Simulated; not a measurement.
**A defect in a wire: W wire along [111], 4 atoms a period, vacancy of one W**

Aim: how much does this defect scatter, and at which energies?

Main program and level: unnamed code; DFT PBE, plane waves, PAW; relaxation of a wire's period, in the first sound run; inputs show where later runs differ.

### Step 1. Starting point

The cell holds 4 atoms: 4 W. Cell: a = 9.042 Å, b = 10.682 Å, c = 2.745 Å, α = 90.0°, β = 90.0°, γ = 90.0°. Vacuum lies along a and b. The structure's axis is c.

Coordinates:

```cif
data_structure
_symmetry_space_group_name_H-M 'P 1'
_symmetry_Int_Tables_number 1
_cell_length_a 9.0420
_cell_length_b 10.6820
_cell_length_c 2.7453
_cell_angle_alpha 90.000
_cell_angle_beta 90.000
_cell_angle_gamma 90.000
_cell_volume 265.16
loop_
_atom_site_label
_atom_site_type_symbol
_atom_site_fract_x
_atom_site_fract_y
_atom_site_fract_z
_atom_site_occupancy
W1 W 0.37602 0.43944 0.00000 1
W2 W 0.37602 0.68175 0.33333 1
W3 W 0.62392 0.31829 0.33333 1
W4 W 0.62392 0.56060 0.66667 1
```

### Step 2. Relaxation of atoms and period

Band widths follow the bond lengths, so the wire is relaxed first. The atoms and the third cell vector are free; the box across stays fixed as vacuum. A Fermi-Dirac smearing is set since the result may be a metal. The pressure printed is a third of the stress's trace over the whole box, vacuum included; only the stress along the axis is relaxed.

Contents of input.yaml:

```yaml
crystal:
  lattice:
    - [9.042, 0.0, 0.0]
    - [0.0, 10.682, 0.0]
    - [0.0, 0.0, 2.74530053]
  atoms:
    - { symbol: W, position: [0.376023004, 0.439444587, 0.0] }
    - { symbol: W, position: [0.376023004, 0.681748852, 0.333333333] }
    - { symbol: W, position: [0.62392485, 0.318292455, 0.333333333] }
    - { symbol: W, position: [0.62392485, 0.56059672, 0.666666667] }
kpoints:
  mp_grid: { grid: [1, 1, 30] }
scf:
  occupations: { method: fermi_dirac, width: 0.05 }
hamiltonian:
  xc: pbe
relax:
  cell: { fix: [a, b, alpha, beta, gamma] }
  max_steps: 60
```

Launch:

```sh
> dft run input.yaml --threads 4 --pin off --max-ram 16384MiB --backend cpu --events-out ev --progress --plain --runs-dir out
```

Numbers of over 12 decimals in the logs are rounded to 6 here.

Output:

```text
Engine: dft, aarch64-unknown-linux-gnu
Pseudopotentials: kind: paw
Pseudopotential: W, paw, valence charge 14, recommended cutoff 420 eV (normal), W.paw
Functional definition: PBE
  parameter kappa = 0.804
  parameter beta = 0.066725
  exchange = pbe_x(kappa = kappa, mu = beta*pi^2/3)
  correlation = pbe_c(beta = beta)
Crystal: 4 atoms, lattice volume = 265.159 Å³
Basis set: ecut = 420 eV, 5213 PW (Γ), exchange–correlation on 128×144×40 points (8 copies of the dense FFT grid, shifted against one another)
Bands: 34, of which v1, the nominal top of the filled ones, is band 28 counted from 1 (27 counted from 0)
Symmetry: 2 space group operations
Space group: P-1 (ITA 2), of the structure as read, at distance tolerance 6.4e-5 Å
k-points: 16 of 30
Non-local potential: W, projectors of the file, l = 0: 3, l = 1: 2, l = 2: 2, l = 3: 1
PAW form: soft (Blöchl's): semilocal exchange-correlation on the pseudo side does not see the compensation charge
PAW one-centre angular grid: W, 590 points (default); XC on 64 Gauss nodes
Initial density: superposition of atomic densities (neutral atoms: chi_scale 0, normalization atom), corrected by the library's trained network
Initial wavefunctions: pseudopotential atomic-orbital guess
Functional: x = pbe(κ = 0.804, μ = 0.219515), c = pbe(β = 0.066725)
SCF iter   1: F=—  HF=-41527.768409 eV  |F-HF|=—  |Δ(HF+E_count)|=         —  Δρ=5.20e-3  dr2=9.16e-2  ethr=1.77e-3  ⟨swp⟩=7.4  Hψ=2471  notcnv=0
preconditioner: auto → LDOS  [metal: Δε(μ)=0.021 eV  Ē_g=3.155 eV  σ=0.050 eV  W_gap=0.11  n_scr=32 (ndim 8)  ℏωp=11.2 eV  f_vac=0.528  D(μ)=8.83/eV (n_scr^D=60)  β→1.0]
SCF iter   2: F=—  HF=-41527.771975 eV  |F-HF|=—  |Δ(HF+E_count)|=   3.57e-3  Δρ=3.03e-3  dr2=3.97e-2  ethr=1.64e-4  ⟨swp⟩=3.5  Hψ=1232  notcnv=0
SCF iter   3: F=—  HF=-41527.766123 eV  |F-HF|=—  |Δ(HF+E_count)|=   5.85e-3  Δρ=9.03e-4  dr2=8.26e-3  ethr=7.10e-5  ⟨swp⟩=3.1  Hψ=1004  notcnv=0
SCF iter   4: F=—  HF=-41527.765489 eV  |F-HF|=—  |Δ(HF+E_count)|=   6.34e-4  Δρ=4.46e-4  dr2=1.02e-3  ethr=1.47e-5  ⟨swp⟩=2.0  Hψ=742  notcnv=0
SCF iter   5: F=—  HF=-41527.765369 eV  |F-HF|=—  |Δ(HF+E_count)|=   1.20e-4  Δρ=1.31e-4  dr2=2.14e-4  ethr=1.83e-6  ⟨swp⟩=2.0  Hψ=751  notcnv=0
SCF iter   6: F=—  HF=-41527.765382 eV  |F-HF|=—  |Δ(HF+E_count)|=   1.28e-5  Δρ=5.86e-5  dr2=1.85e-5  ethr=3.81e-7  ⟨swp⟩=2.0  Hψ=733  notcnv=0
SCF iter   7: F=—  HF=-41527.765488 eV  |F-HF|=—  |Δ(HF+E_count)|=   1.06e-4  Δρ=1.40e-5  dr2=1.01e-6  ethr=3.30e-8  ⟨swp⟩=2.0  Hψ=736  notcnv=0
SCF iter   8: F=—  HF=-41527.765489 eV  |F-HF|=—  |Δ(HF+E_count)|=   5.81e-7  Δρ=4.36e-6  dr2=1.10e-7  ethr=1.80e-9  ⟨swp⟩=2.4  Hψ=794  notcnv=0
SCF iter   9: F=-41527.765489 eV  HF=-41527.765489 eV  |F-HF|=1.09e-9  |Δ(HF+E_count)|=   1.70e-8  Δρ=1.23e-6  dr2=8.70e-9  ethr=1.79e-10  ⟨swp⟩=5.1  Hψ=2066  notcnv=0
SCF 1 converged in 9 iterations: F = -41527.765489 eV  dr2 = 8.70e-9
  greatest PAW one-centre occupation: 1.000 electrons in one spin orbital (limit 2), on the W atom at site 2 (counted from 0), in its partial waves of l = 0
relax step   1: F+E_penalty+E_count = -41527.76548892 eV  Δ(F+E_penalty+E_count) = +0.000e0 eV  max|allowed force component| = 3.080e0 eV/Å  Δτ_max = 0.0000 Å  P = -7.816 GPa  Ω = 265.159 Å³  fix = [a, b, alpha, beta, gamma]  reactions: a -6.053, b -8.473 GPa; alpha +0.612, beta +1.033, gamma -2.054 GPa/rad  (9 SCF iters, dr2 threshold 1.00e-7 eV, accepted)
Crystal: 4 atoms, lattice volume = 259.741 Å³
Basis set: ecut = 420 eV, 5101 PW (Γ), exchange–correlation on 128×144×40 points (8 copies of the dense FFT grid, shifted against one another)
Initial density: handed on by an earlier stage of this run
Initial wavefunctions: those handed on with the density
SCF iter   1: F=—  HF=-41529.657831 eV  |F-HF|=—  |Δ(HF+E_count)|=         —  Δρ=1.96e-2  dr2=3.68e0  ethr=3.10e-3  ⟨swp⟩=10.2  Hψ=2866  notcnv=0
preconditioner: auto → LDOS  [metal: Δε(μ)=0.088 eV  Ē_g=4.085 eV  σ=0.050 eV  W_gap=0.41  n_scr=32 (ndim 8)  ℏωp=11.3 eV  f_vac=0.568  D(μ)=2.22/eV (n_scr^D=10)  β→1.0]
SCF iter   2: F=—  HF=-41533.512717 eV  |F-HF|=—  |Δ(HF+E_count)|=    3.85e0  Δρ=5.42e-2  dr2=4.48e1  ethr=3.10e-3  ⟨swp⟩=4.4  Hψ=1491  notcnv=0  defer=1  recentre
SCF iter   3: F=—  HF=-41529.205076 eV  |F-HF|=—  |Δ(HF+E_count)|=    4.31e0  Δρ=7.33e-3  dr2=4.12e-1  ethr=3.10e-3  ⟨swp⟩=4.4  Hψ=1515  notcnv=0  defer=3
SCF iter   4: F=—  HF=-41529.161814 eV  |F-HF|=—  |Δ(HF+E_count)|=   4.33e-2  Δρ=1.67e-3  dr2=1.60e-2  ethr=7.36e-4  ⟨swp⟩=3.2  Hψ=926  notcnv=0  defer=2
SCF iter   5: F=—  HF=-41529.159497 eV  |F-HF|=—  |Δ(HF+E_count)|=   2.32e-3  Δρ=4.74e-4  dr2=5.20e-4  ethr=2.85e-5  ⟨swp⟩=2.9  Hψ=1034  notcnv=0  defer=2
SCF iter   6: F=—  HF=-41529.159927 eV  |F-HF|=—  |Δ(HF+E_count)|=   4.30e-4  Δρ=1.62e-4  dr2=1.57e-4  ethr=9.28e-7  ⟨swp⟩=3.1  Hψ=1144  notcnv=0  defer=2
SCF iter   7: F=—  HF=-41529.160022 eV  |F-HF|=—  |Δ(HF+E_count)|=   9.54e-5  Δρ=5.46e-5  dr2=2.60e-5  ethr=2.80e-7  ⟨swp⟩=2.0  Hψ=736  notcnv=0  defer=2
SCF iter   8: F=—  HF=-41529.160025 eV  |F-HF|=—  |Δ(HF+E_count)|=   2.67e-6  Δρ=1.97e-5  dr2=2.22e-6  ethr=4.64e-8  ⟨swp⟩=2.0  Hψ=738  notcnv=0  defer=2
SCF iter   9: F=-41529.160025 eV  HF=-41529.160025 eV  |F-HF|=3.56e-8  |Δ(HF+E_count)|=   3.90e-7  Δρ=4.87e-6  dr2=7.97e-8  ethr=7.14e-10  ⟨swp⟩=6.0  Hψ=2282  notcnv=0
SCF 2 converged in 9 iterations: F = -41529.160025 eV  dr2 = 7.97e-8
relax step   2: F+E_penalty+E_count = -41529.16002548 eV  Δ(F+E_penalty+E_count) = -1.395e0 eV  max|allowed force component| = 1.587e0 eV/Å  Δτ_max = 0.1950 Å  P = +1.119 GPa  Ω = 259.741 Å³  energy of the carried Pulay correction = +4.503e-4 eV  fix = [a, b, alpha, beta, gamma]  reactions: a +1.947, b +0.474 GPa; alpha +0.454, beta +0.758, gamma -1.228 GPa/rad  (9 SCF iters, dr2 threshold 4.00e-7 eV, accepted)
Crystal: 4 atoms, lattice volume = 258.836 Å³
Basis set: ecut = 420 eV, 5093 PW (Γ), exchange–correlation on 128×144×40 points (8 copies of the dense FFT grid, shifted against one another)
iter 1 solved again at ethr=3.63e-4 eV; its pass at ethr=3.10e-3 eV (dr2=2.03e-1 eV) is discarded
SCF iter   1: F=—  HF=-41529.308985 eV  |F-HF|=—  |Δ(HF+E_count)|=         —  Δρ=7.28e-3  dr2=2.06e-1  ethr=3.63e-4  ⟨swp⟩=2.0  Hψ=3029  notcnv=0
preconditioner: auto → LDOS  [metal: Δε(μ)=0.053 eV  Ē_g=3.763 eV  σ=0.050 eV  W_gap=0.26  n_scr=32 (ndim 8)  ℏωp=11.3 eV  f_vac=0.564  D(μ)=4.62/eV (n_scr^D=22)  β→1.0]
SCF iter   2: F=—  HF=-41529.312021 eV  |F-HF|=—  |Δ(HF+E_count)|=   3.04e-3  Δρ=4.22e-3  dr2=1.50e-1  ethr=3.63e-4  ⟨swp⟩=3.6  Hψ=1235  notcnv=0
[...]
relax step  20: F+E_penalty+E_count = -41529.35092438 eV  Δ(F+E_penalty+E_count) = -3.338e-4 eV  max|allowed force component| = 4.701e-2 eV/Å  Δτ_max = 0.0707 Å  P = -0.073 GPa  Ω = 259.171 Å³  energy of the carried Pulay correction = +4.984e-4 eV  fix = [a, b, alpha, beta, gamma]  reactions: a +0.101, b -0.227 GPa; alpha -0.025, beta +0.025, gamma -0.012 GPa/rad  (9 SCF iters, dr2 threshold 1.54e-8 eV, accepted)
relax step  21: F+E_penalty+E_count = -41529.35109552 eV  Δ(F+E_penalty+E_count) = -1.711e-4 eV  max|allowed force component| = 4.558e-2 eV/Å  Δτ_max = 0.0262 Å  P = -0.068 GPa  Ω = 259.130 Å³  energy of the carried Pulay correction = +5.019e-4 eV  fix = [a, b, alpha, beta, gamma]  reactions: a +0.103, b -0.225 GPa; alpha +0.027, beta +0.002, gamma -0.024 GPa/rad  (7 SCF iters, dr2 threshold 1.38e-7 eV, accepted)
relax step  22: F+E_penalty+E_count = -41529.35126613 eV  Δ(F+E_penalty+E_count) = -1.706e-4 eV  max|allowed force component| = 2.899e-2 eV/Å  Δτ_max = 0.0137 Å  P = +0.043 GPa  Ω = 259.070 Å³  energy of the carried Pulay correction = +5.070e-4 eV  fix = [a, b, alpha, beta, gamma]  reactions: a +0.151, b -0.043 GPa; alpha +0.029, beta +0.011, gamma +0.016 GPa/rad  (7 SCF iters, dr2 threshold 1.30e-7 eV, accepted)
relax step  23: F+E_penalty+E_count = -41529.35142952 eV  Δ(F+E_penalty+E_count) = -1.634e-4 eV  max|allowed force component| = 7.741e-3 eV/Å  Δτ_max = 0.0189 Å  P = +0.025 GPa  Ω = 259.056 Å³  energy of the carried Pulay correction = +5.082e-4 eV  fix = [a, b, alpha, beta, gamma]  reactions: a +0.185, b -0.124 GPa; alpha +0.012, beta +0.001, gamma +0.010 GPa/rad  (7 SCF iters, dr2 threshold 5.25e-8 eV, accepted)
relax step  24: F+E_penalty+E_count = -41529.35112722 eV  Δ(F+E_penalty+E_count) = +3.023e-4 eV  max|allowed force component| = 9.161e-2 eV/Å  Δτ_max = 0.0805 Å  P = -0.144 GPa  Ω = 259.011 Å³  energy of the carried Pulay correction = +5.120e-4 eV  fix = [a, b, alpha, beta, gamma]  (12 SCF iters, rejected (line search))
relax step  25: F+E_penalty+E_count = -41529.35153678 eV  Δ(F+E_penalty+E_count) = -1.073e-4 eV  max|allowed force component| = 8.109e-3 eV/Å  Δτ_max = 0.0280 Å  P = +0.021 GPa  Ω = 259.038 Å³  energy of the carried Pulay correction = +5.097e-4 eV  fix = [a, b, alpha, beta, gamma]  reactions: a +0.179, b -0.128 GPa; alpha +0.011, beta -0.002, gamma +0.019 GPa/rad  (11 SCF iters, accepted)
relax step  26: F+E_penalty+E_count = -41529.35123553 eV  Δ(F+E_penalty+E_count) = +3.012e-4 eV  max|allowed force component| = 9.236e-2 eV/Å  Δτ_max = 0.0991 Å  P = -0.143 GPa  Ω = 259.009 Å³  energy of the carried Pulay correction = +5.122e-4 eV  fix = [a, b, alpha, beta, gamma]  (13 SCF iters, rejected (line search))
relax step  27: F+E_penalty+E_count = -41529.35161340 eV  Δ(F+E_penalty+E_count) = -7.663e-5 eV  max|allowed force component| = 7.626e-3 eV/Å  Δτ_max = 0.0226 Å  P = +0.019 GPa  Ω = 259.045 Å³  energy of the carried Pulay correction = +5.091e-4 eV  fix = [a, b, alpha, beta, gamma]  reactions: a +0.177, b -0.127 GPa; alpha +0.013, beta +0.002, gamma +0.017 GPa/rad  (12 SCF iters, accepted)
Basis set: ecut = 420 eV, 5093 PW (Γ), exchange–correlation on 128×144×36 points (8 copies of the dense FFT grid, shifted against one another)
Initial wavefunctions: pseudopotential atomic-orbital guess (no wavefunctions were taken with the density)
iter 1 solved again at ethr=9.56e-8 eV; its pass at ethr=3.10e-3 eV (dr2=5.35e-5 eV) is discarded
SCF iter   1: F=—  HF=-41529.350799 eV  |F-HF|=—  |Δ(HF+E_count)|=         —  Δρ=3.59e-5  dr2=4.59e-7  ethr=9.56e-8  ⟨swp⟩=4.5  Hψ=4392  notcnv=0
preconditioner: auto → LDOS  [metal: Δε(μ)=0.048 eV  Ē_g=3.819 eV  σ=0.050 eV  W_gap=0.23  n_scr=32 (ndim 8)  ℏωp=11.3 eV  f_vac=0.561  D(μ)=4.55/eV (n_scr^D=22)  β→1.0]
SCF iter   2: F=—  HF=-41529.351063 eV  |F-HF|=—  |Δ(HF+E_count)|=   2.64e-4  Δρ=3.99e-6  dr2=2.18e-8  ethr=8.19e-10  ⟨swp⟩=3.0  Hψ=1123  notcnv=0
SCF iter   3: F=—  HF=-41529.351063 eV  |F-HF|=—  |Δ(HF+E_count)|=   3.83e-9  Δρ=1.31e-6  dr2=6.24e-9  ethr=3.90e-11  ⟨swp⟩=3.0  Hψ=1119  notcnv=0
SCF iter   4: F=—  HF=-41529.351063 eV  |F-HF|=—  |Δ(HF+E_count)|=   1.29e-9  Δρ=3.54e-7  dr2=9.70e-10  ethr=1.11e-11  ⟨swp⟩=2.7  Hψ=931  notcnv=0
SCF iter   5: F=—  HF=-41529.351063 eV  |F-HF|=—  |Δ(HF+E_count)|=  8.73e-11  Δρ=1.01e-7  dr2=1.23e-10  ethr=1.73e-12  ⟨swp⟩=2.0  Hψ=731  notcnv=0
SCF iter   6: F=-41529.351063 eV  HF=-41529.351063 eV  |F-HF|=0.00e0  |Δ(HF+E_count)|=  7.28e-12  Δρ=4.48e-8  dr2=1.08e-11  ethr=1.00e-12  ⟨swp⟩=5.2  Hψ=2077  notcnv=0
SCF 28 converged in 6 iterations: F = -41529.351063 eV  dr2 = 1.08e-11
relax step  28: F+E_penalty+E_count = -41529.35106277 eV  Δ(F+E_penalty+E_count) = +5.506e-4 eV  max|allowed force component| = 7.618e-3 eV/Å  Δτ_max = 0.0000 Å  P = +0.021 GPa  Ω = 259.045 Å³  fix = [a, b, alpha, beta, gamma]  reactions: a +0.179, b -0.124 GPa; alpha +0.013, beta +0.002, gamma +0.018 GPa/rad  stress off target by 8.73e-3 GPa on what of the cell is left free  SCF on the basis re-selected at this cell (its energy is not comparable with the rows above)  (6 SCF iters)
basis re-selected at this cell: Δ(F+E_penalty+E_count) = +5.506e-4 eV, ΔP = +0.002 GPa vs the last step (what re-selecting the basis moved, of the pressure what is left beyond the Pulay correction that the steps carried, after the strain that the cell walked since its last selection, with what the two solves' SCF thresholds leave and, on support functions, any second-order correction that the steps lacked; it is no measure of the basis error at this ecutwfc). The dense FFT grid was sized anew with the basis: this SCF ran on 64×72×18 points, the steps before it on 64×72×20, so part of this shift can come from that change (see relax.cell in the input reference). [rest of the remark cut]
SCF converged after 6 iterations
Free energy (F): -41529.351063 eV
Harris-Foulkes:  -41529.351063 eV  (|F-HF|=0.00e0)
Internal energy: -41529.313141 eV  (E = F + TS)
E sigma→0 (E₀):  -41529.332102 eV
Entropy (-TS):   -0.037922 eV (-9.481 meV/atom)
Fermi energy:    2.420783 eV
--- Per-component energies (eV) ---
  E_band       = -1423.791700
  E_kinetic    = 1790.183520
  E_local      = -16883.161611  (includes V_loc(G=0)·N_el)
  E_nonlocal   = 16.024878
  E_hartree    = 7548.037444
  E_xc         = -1057.240857
  E_vxc        = -941.249251  (∫ρ·V_xc dr)
  E_paw        = -34252.263716  (= ΣΔE_a)
  E_vpaw       = -501.663970  (= ΣTr[D̂ρ^β])
  E_aug_tail   = -0.000244  (compensation charges beyond the density's cutoff)
  E_ewald      = 1309.107445
  E_smearing   = -0.037922  (= −TS)
  E_closure    = 0.000000  (closes the sum)
  Σ components = -41529.351063   (vs F -41529.351063, Δ=0.00e0)
--- Forces (eV/Å), atoms counted from 1 ---
  atom   1  W     -0.00067308     0.00761789    -0.00010961
  atom   2  W     -0.00299616    -0.00227421    -0.00235132
  atom   3  W      0.00299616     0.00227421     0.00235132
  atom   4  W      0.00067308    -0.00761789     0.00010961
  max |Σ_I F_I| component: 2.17e-19 eV/Å
--- Stress (GPa, compression-positive) ---
        0.179204      -0.017581      -0.001733
       -0.017581      -0.124032      -0.013367
       -0.001733      -0.013367       0.008730
  P = ⅓ Tr σ = 0.0213 GPa (0.213 kbar)
--- Relaxed structure (27 steps of the walk, 22 accepted, 1 SCFs on fresh bases) ---
  F+E_penalty+E_count = -41529.35106277 eV   max|allowed force component| = 7.618e-3 eV/Å   (the final SCF, on the basis selected at the relaxed cell)
  cell:  # Å, volume = 259.0451 Å³
    - [9.042, 0, 0]
    - [0, 10.682, 0]
    - [0, 0, 2.681997]
  atoms:
    - { symbol: W, position: [0.365566, 0.492112, 0.040759] }
    - { symbol: W, position: [0.484780, 0.687832, 0.333409] }
    - { symbol: W, position: [0.515168, 0.312209, 0.333258] }
    - { symbol: W, position: [0.634382, 0.507929, 0.625908] }
```

The job ended after 68 s (4 threads of Arm Neoverse V1, shared host; peak memory 0.61 GiB; 4.3 min of CPU time).

Step by step (22 of 28):

```
step  energy less that of the first step (eV)  largest force component (eV/Å)  pressure (GPa)  volume (Å³)
   1                                   0.0000                          3.0800           -7.82       265.16
   2                                  -1.3945                          1.5868            1.12       259.74
   4                                  -1.5634                          0.1943            0.07       259.20
   5                                  -1.5670                          0.0245            0.06       259.49
   6                                  -1.5719                          0.0198            0.05       259.46
   7                                  -1.5683                          0.3679           -0.69       259.39
   9                                  -1.5765                          0.1304           -0.15       258.66
  10                                  -1.5784                          0.0957           -0.12       259.12
  11                                  -1.5813                          0.0385            0.04       259.30
  13                                  -1.5828                          0.0059            0.03       259.25
  14                                  -1.5826                          0.1637           -0.24       259.20
  15                                  -1.5835                          0.0233            0.02       259.09
  16                                  -1.5840                          0.0583           -0.05       259.03
  18                                  -1.5847                          0.0401           -0.04       259.05
  19                                  -1.5851                          0.0157            0.02       259.19
  20                                  -1.5854                          0.0470           -0.07       259.17
  22                                  -1.5858                          0.0290            0.04       259.07
  23                                  -1.5859                          0.0077            0.02       259.06
  24                                  -1.5856                          0.0916           -0.14       259.01
  25                                  -1.5860                          0.0081            0.02       259.04
  27                                  -1.5861                          0.0076            0.02       259.05
 28*                                  -1.5856                          0.0076            0.02       259.05
```

Relaxation steps marked * repeat the geometry before them on a plane-wave basis chosen anew for their cell, so energy and pressure can jump there. Other such steps can lie between the rows shown. Relaxation steps 7, 12, 14, 24, 26 were tried and not accepted.

The run keeps the 2 symmetry operations that it works with, so distortions that break them were not tested.

| cell as run | before | after | change |
| --- | --- | --- | --- |
| c (Å) | 2.745 | 2.682 | -2.3 % |

The atoms that moved most (Å, along periodic axes as changes of fractional coordinates times the final cell, across vacuum about the mean position):

```csv
atom,dx,dy,dz,length
W2,0.983,0.065,0.000,0.986
W3,-0.983,-0.065,0.000,0.986
W4,0.095,-0.563,-0.109,0.581
W1,-0.095,0.563,0.109,0.581
```

The relaxed structure:

```xyz
4
Lattice="9.0420 0.0000 0.0000 0.0000 10.6820 0.0000 0.0000 0.0000 2.6820" Properties=species:S:1:pos:R:3
W     3.3054    5.2567    0.1093
W     4.3834    7.3474    0.8942
W     4.6581    3.3350    0.8938
W     5.7361    5.4257    1.6787
```

This step gave:

```
energy at zero smearing    : -41529.3321 eV
cell length along the wire : 2.682 Å
```

The cell's length comes to 2.682 Å with spin left out.

[end of part 1 of 4]

[Logs are printed without paths, hosts, clocks, repeated set-up lines and the standing remarks that a program may print on its own settings, such as how far it seeks lower states.]

[Hosts, paths, dates, database ids (printed as entryN), source tags and the programs' standing remarks are cut or masked in the printed files.]
